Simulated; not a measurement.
# Si2MoN4 (MoSi2N4 type monolayer): band gap by G0W0 on PBEsol, part 3 of 3

How far does one-shot GW move the PBEsol gap of Si2MoN4 (MoSi2N4 type monolayer)?

PBEsol, then G0W0 on it, plane waves, PAW. Known limits of the many-body steps: finite bands, screening cutoff and k mesh; no spin-orbit coupling in G0W0; screening cutoff under 40 eV in some runs.

So far. Step 3 (The PBEsol band structure): Over mesh and path the gap is 1.779 eV, from k = Γ to k = (0.333, 0.333, 0.000). The least direct gap found is 2.145 eV, at k = (0.333, 0.333, 0.000). The program's warnings for this run: xc potential rough in thin density. Step 4 (One-shot GW): Over 9 of 12 irreducible mesh points the G0W0 gap is 2.697 eV, from k = Γ to k = (0.333, 0.333, 0.000). The PBEsol gap of this run on the mesh is 1.779 eV.

## 5. Spin-orbit coupling in PBEsol

This run has two-component orbitals with spin-orbit coupling.

This step: DFT, PBEsol with spin-orbit coupling, plane waves, PAW; PAW set soft_1.

Input file input.yaml:

```yaml
crystal:
  lattice:
    - [2.8780340229, 0.0, 0.0]
    - [-1.4390170115, 2.4924505768, 0.0]
    - [0.0, 0.0, 37.1]
  atoms:
    - { symbol: Mo, position: [0.0, 0.0, 0.5] }
    - { symbol: "N", position: [0.3333333333, 0.6666666667, 0.5332612056] }
    - { symbol: "N", position: [0.3333333333, 0.6666666667, 0.4667387944] }
    - { symbol: Si, position: [0.3333333333, 0.6666666667, 0.5800318078] }
    - { symbol: Si, position: [0.3333333333, 0.6666666667, 0.4199681922] }
    - { symbol: "N", position: [0.6666666667, 0.3333333333, 0.593824925] }
    - { symbol: "N", position: [0.6666666667, 0.3333333333, 0.406175075] }
  periodic: [true, true, false]
kpoints:
  mp_grid: { grid: [9, 9, 1] }
  band_path:
    path: [[0.0, 0.0, 0.0], [0.5, 0.0, 0.0], [0.3333333333, 0.3333333333, 0.0]]
    npoints: 1
hamiltonian:
  xc: pbesol
  pseudopotentials: { kind: paw_fr, paw: { folder: soft_1 }, xc_functional: pbe }
scf:
  occupations: { method: fixed }
  n_extra_bands: 12
magnetization:
  noncollinear: true
  spin_orbit: true
output:
  eigenvalues: true
  forces: true
  stress: true
```

On the command line:

```sh
$ dft run input.yaml --threads 2 --pin off --max-ram 92160MiB --backend cuda --events-out ev --progress --plain --runs-dir out --devices 1 --max-vram 13GiB
```

Numbers of over 12 decimals in the logs are rounded to 6 here.

The program printed:

```text
[...]
GPUs: using 1 of 1 available (devices: 1).
[...]
non-collinear run that drives no moment, with spin-orbit: no starting moment large enough to seed its density (crystal.atoms[].spin), no starting occupations that ask for one, no magnetisation constraint and no magnetic field, so the semilocal B_xc is pinned to zero
[...]
GPU FFT provider: cuFFT
GPU libraries: cuBLAS 13.8.2, cuFFT 12.4.0, cuSOLVER 12.3.4
Crystal: 7 atoms, lattice volume = 266.132 Å³
Basis set: ecut = 420 eV, 5223 PW (Γ), exchange–correlation on 40×40×500 points (8 copies of the dense FFT grid, shifted against one another)
Bands: 54, of which v1, the nominal top of the filled ones, is band 42 counted from 1 (41 counted from 0)
Symmetry: 12 space group operations + 12 with time reversal
[...]
k-points: 12 of 81 (time reversal used)
Projection manifold: j_resolved (fully-relativistic pseudo-atomic orbitals)
[...]
GPU buffer pool allocated for 100000 grid points (all kernels)
[...]
SCF iter   1: F=—  HF=-7672.332177 eV  |F-HF|=—  |Δ(HF+E_count)|=         —  Δρ=1.04e-1  dr2=3.38e1  dr2_m=0.00e0 (ungated)  ethr=3.10e-3  |M|=0.00e0 ∫|m|=0.00e0 μB  |m|>n=0.0e0 m-floor=0.0e0 τ_xc=0.0e0  β_m=0.30  ⟨swp⟩=8.5  Hψ=4725  notcnv=0  defer=91
[...]
spin=Noncollinear: Resta preconditioning applied to the charge; magnetization (m_x, m_y, m_z) channels mix plain (no charge-response kernel on spin).
[...]
site 1: m = (+0.0000, +0.0000, +0.0000) μB, |m| = 0.0000 μB  (R = 0.72 Å)
  site 2: m = (+0.0000, +0.0000, +0.0000) μB, |m| = 0.0000 μB  (R = 0.72 Å)
  site 3: m = (+0.0000, +0.0000, +0.0000) μB, |m| = 0.0000 μB  (R = 0.72 Å)
  site 4: m = (+0.0000, +0.0000, +0.0000) μB, |m| = 0.0000 μB  (R = 0.72 Å)
  site 5: m = (+0.0000, +0.0000, +0.0000) μB, |m| = 0.0000 μB  (R = 0.72 Å)
  site 6: m = (+0.0000, +0.0000, +0.0000) μB, |m| = 0.0000 μB  (R = 0.72 Å)
Free energy (F): -7663.079553 eV
[...]
Internal energy: -7663.079553 eV  (E = F + TS)
E sigma→0 (E₀):  -7663.079553 eV
Fermi energy:    -5.413506 eV
[...]
--- Forces (eV/Å), atoms counted from 1 ---
  atom   1  Mo     0.00000000    -0.00000000     0.00000000
  atom   2  N      0.00000000    -0.00000000     0.02014224
  atom   3  N     -0.00000000    -0.00000000    -0.02014224
  atom   4  Si     0.00000000    -0.00000000     0.08664802
  atom   5  Si     0.00000000    -0.00000000    -0.08664802
  atom   6  N      0.00000000     0.00000000     0.03718899
  atom   7  N     -0.00000000     0.00000000    -0.03718899
  max |Σ_I F_I| component: 4.26e-16 eV/Å
--- 2D stress c σ (N/m, compression-positive) ---
        3.285325       0.000000       0.000000
       -0.000000       3.285325       0.000000
        0.000000       0.000000       0.000000
  P = ½ c Tr σ = 3.2853 N/m
--- Band table (eV; the first three rows and the last of 12) ---
  k-point 0: bands = [... 38 lower, -7.7994, -7.7994, -5.4135, -5.4135, -2.6046, -2.6046, -2.5145, -2.5145, ... 8 higher]
  k-point 1: bands = [... 38 lower, -7.5930, -7.5930, -5.6815, -5.6815, -2.7476, -2.7476, -2.5910, -2.5910, ... 8 higher]
  k-point 2: bands = [... 38 lower, -7.7263, -7.7263, -6.4317, -6.4317, -2.6971, -2.6971, -2.6115, -2.6115, ... 8 higher]
  k-point 11: bands = [... 38 lower, -7.7139, -7.6835, -5.8429, -5.7150, -3.6371, -3.6344, -1.3091, -1.1257, ... 8 higher]
[key lines of the parts left out:]
SCF converged after 10 iterations
Magnetization: |M| = 0.0000 μB,  M = (+0.0000, +0.0000, +0.0000) μB
```

The job ended after 9.8 s (1 × NVIDIA H100 80GB HBM3 (shared by 6 runs) with 2 threads of AMD EPYC 7R13 (Zen 3), shared host; peak memory 1 GiB; 14 s of CPU time).

Numbers from this step:

* gap: 1.776 eV
* valence top at: Γ
* conduction bottom at: K
* least direct gap: 2.078 eV
* cell height: 37.1 Å
* thickness between outer atoms: 6.962 Å
* ionisation potential (top face): 5.414 eV
* electron affinity (top face): 3.637 eV

Over mesh and listed points the gap is 1.776 eV, from k = Γ to k = (0.333, 0.333, 0.000). The least direct gap found is 2.078 eV, at k = (0.333, 0.333, 0.000). PBEsol+SOC against PBEsol: 1.776 − 1.779 = −0.003 eV, with the same mesh, set of files (read in its fully relativistic form for the spin-orbit run) and cutoff, and both edges at the same k points. The spin-orbit run sees mesh and listed points alone, so its gap is an upper bound: the coupling can move an edge off these points, the more so as this crystal has no centre of inversion, and the change over the zone, its sign included where it is small, is not known.

## 6. Side by side

Each gap is the least one over the points named; times are wall times on shared hosts, not benchmarks. A G0W0 time includes the run's own self-consistent start. Runs with listed points see these and the mesh alone, so an edge that moves elsewhere is missed. Rows marked * are further runs, not shown as steps, whose inputs differ from the G0W0 step on the same start in the columns given; solver thresholds can differ too.

```tsv
level	mesh	files, cutoff	bands summed, screening	points	gap (eV)	valence top	conduction bottom	least direct gap (eV)	time
PBEsol	9×9×1	soft_1 PAW, 420 eV	-	mesh and path	1.779	Γ	(0.333, 0.333, 0.000)	2.145	7 s
PBEsol+SOC	9×9×1	soft_1 PAW, 420 eV	-	mesh and listed points	1.776	Γ	(0.333, 0.333, 0.000)	2.078	9.8 s
G0W0@PBEsol*	9×9×1	soft_1 PAW, 420 eV	151, 36 eV	9 of 12 irreducible mesh points	2.753	Γ	(0.333, 0.333, 0.000)	3.030	23 s
G0W0@PBEsol	9×9×1	soft_1 PAW, 420 eV	337, 65 eV	9 of 12 irreducible mesh points	2.697	Γ	(0.333, 0.333, 0.000)	3.001	60 s
```

## 7. What came out

```
PBEsol gap over mesh and path                        : 1.779 eV, from k = Γ to k = (0.333, 0.333, 0.000)
G0W0@PBEsol gap over 9 of 12 irreducible mesh points : 2.697 eV, from k = Γ to k = (0.333, 0.333, 0.000)
PBEsol+SOC gap over mesh and listed points           : 1.776 eV
GW settings                                          : 9×9×1 mesh, 316 empty bands, screening to 65 eV, PAW set soft_1 files
known limits                                         : finite bands, screening cutoff and k mesh; no spin-orbit coupling in G0W0; screening cutoff under 40 eV in some runs
```

**Reading.** Over 9 of 12 irreducible mesh points the G0W0 gap is 2.697 eV, from k = Γ to k = (0.333, 0.333, 0.000). The PBEsol gap of this run on the mesh is 1.779 eV. The two states that bound the G0W0 gap lie that far apart at the start, so the correction of the gap is 2.697 − 1.779 = +0.918 eV. The valence state moves by −5.228 − (−5.413) = +0.185 eV and the conduction state by −2.530 − (−3.634) = +1.104 eV, on the run's own scale; with 151 bands the edge states move by +0.519 and +1.493 eV, so the split between the edges depends on the bands and cutoff. Both edges that PBEsol shows over mesh and path lie at k points where levels were corrected. Levels at other points were not corrected, so a lower G0W0 gap elsewhere in the zone is not ruled out. From 151 bands and 36 eV to 337 bands and 65 eV the gap moves by 2.697 − 2.753 = −0.056 eV; bands and screening cutoff rise together, so their parts are not told apart. Two runs can't test a law of convergence, so the limit is not known. PBEsol+SOC against PBEsol: 1.776 − 1.779 = −0.003 eV, with the same mesh, set of files (read in its fully relativistic form for the spin-orbit run) and cutoff, and both edges at the same k points. The spin-orbit run sees mesh and listed points alone, so its gap is an upper bound: the coupling can move an edge off these points, the more so as this crystal has no centre of inversion, and the change over the zone, its sign included where it is small, is not known. What spin-orbit coupling does to the G0W0 levels was not computed, so no sum with the G0W0 gap is formed. The G0W0 runs are scalar-relativistic. No pair of G0W0 runs that differ in the mesh alone is shown (9×9×1 is a supercell whose nearest images lie 26 Å apart), so the error from the mesh is not known here. G0W0 is shown with one set of atomic data (soft_1 PAW), so the error from the files is not known here. A screening cutoff under 40 eV is crude: G0W0@PBEsol with 151 bands at 36 eV.

[Paths, hosts, dates, memory and timing lines, banners, echoed tables and standing remarks are left out of the program output.]

[Logs are printed without paths, hosts, clocks, repeated set-up lines and the standing remarks that a program may print on its own settings, such as how far it seeks lower states.]

[Runs of the session that timed out or met a known fault of the program may be left out.]

[Cells called generated may have been cut or substituted from an entry of the Crystallography Open Database or the Materials Project.]

[Hosts, paths, dates, database ids (printed as entryN), source tags and the programs' standing remarks are cut or masked in the printed files.]
